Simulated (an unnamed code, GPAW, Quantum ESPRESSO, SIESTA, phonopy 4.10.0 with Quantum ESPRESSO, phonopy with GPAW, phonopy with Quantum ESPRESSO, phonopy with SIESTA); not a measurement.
## SrBe (Pm-3m): zone-centre modes from displaced atoms: from forces to phonons, Quantum ESPRESSO LDA (own cell)

phonopy 4.10.0 with Quantum ESPRESSO 7.5; DFT LDA, scalar-relativistic, plane waves, JTH PAW pseudopotentials.

The structure was built from a prototype and need not be the compound's stable phase.

Symmetry: Pm-3m, No. 221, cubic system. Conventional cell: a = 3.645 Å, b = 3.645 Å, c = 3.645 Å, α = 90.00°, β = 90.00°, γ = 90.00°. Nearest to Sr lie 8 Be at 3.16 Å. Nearest to Be lie 8 Sr at 3.16 Å. Farther neighbours are not listed.

Numbers from this step:

```
highest optical zone-centre mode (no LO-TO term) : 304.7 cm⁻¹
lowest optical zone-centre mode                  : 304.7 cm⁻¹
```

No LO-TO term; unit eigenvectors of the mass-weighted matrix. The modes at Γ (shares of kinetic energy by element, %):

| mode | frequency (cm⁻¹) | symmetry | Sr % | Be % |
| --- | --- | --- | --- | --- |
| 1 | 0.0 | T1u | 91 | 9 |
| 2 | 0.0 | T1u | 91 | 9 |
| 3 | 0.0 | T1u | 91 | 9 |
| 4 | 304.7 | T1u | 9 | 91 |
| 5 | 304.7 | T1u | 9 | 91 |
| 6 | 304.7 | T1u | 9 | 91 |

Displacements in mode 5 (304.7 cm⁻¹), the largest set to 1:
```
Sr1  0.00  0.00 -0.10
Be2  0.00  0.00  1.00
```

The lowest optical mode at Γ lies at 305 cm⁻¹.

Q: Write an input that reproduces this.

The system, level and task follow from the heading and the kind of results. Meshes, cutoffs and thresholds can't be read from the results; these are the ones that the run used.

phonons.py

```python
import numpy as np
import phonopy

ph = phonopy.load('phonopy_disp.yaml', produce_fc=False, is_nac=False)
f = np.load('forces.npy')
ph.forces = f - f.mean(axis=1, keepdims=True)
ph.produce_force_constants()
ph.symmetrize_force_constants()
ph.run_qpoints([[0, 0, 0]])
print('THz', np.round(ph.qpoints.frequencies[0], 3))
ph.set_irreps([0, 0, 0], degeneracy_tolerance=0.05)
ph.show_irreps()
```

Run with:

```sh
$ python phonons.py
```

Measured cost: 33 s on 4 threads of Intel Xeon at 2.70GHz, shared host (Quantum ESPRESSO, forces on displaced supercells, LDA, SrBe, 2 atoms, k-mesh 12×12×12, supercell 1×1×1).

[Host names and launcher messages were left out of these logs when they were recorded.]

[Logs are printed without paths, hosts, clocks, repeated set-up lines and the standing remarks that a program may print on its own settings, such as how far it seeks lower states.]

[Hosts, paths, dates, database ids (printed as entryN), source tags and the programs' standing remarks are cut or masked in the printed files.]
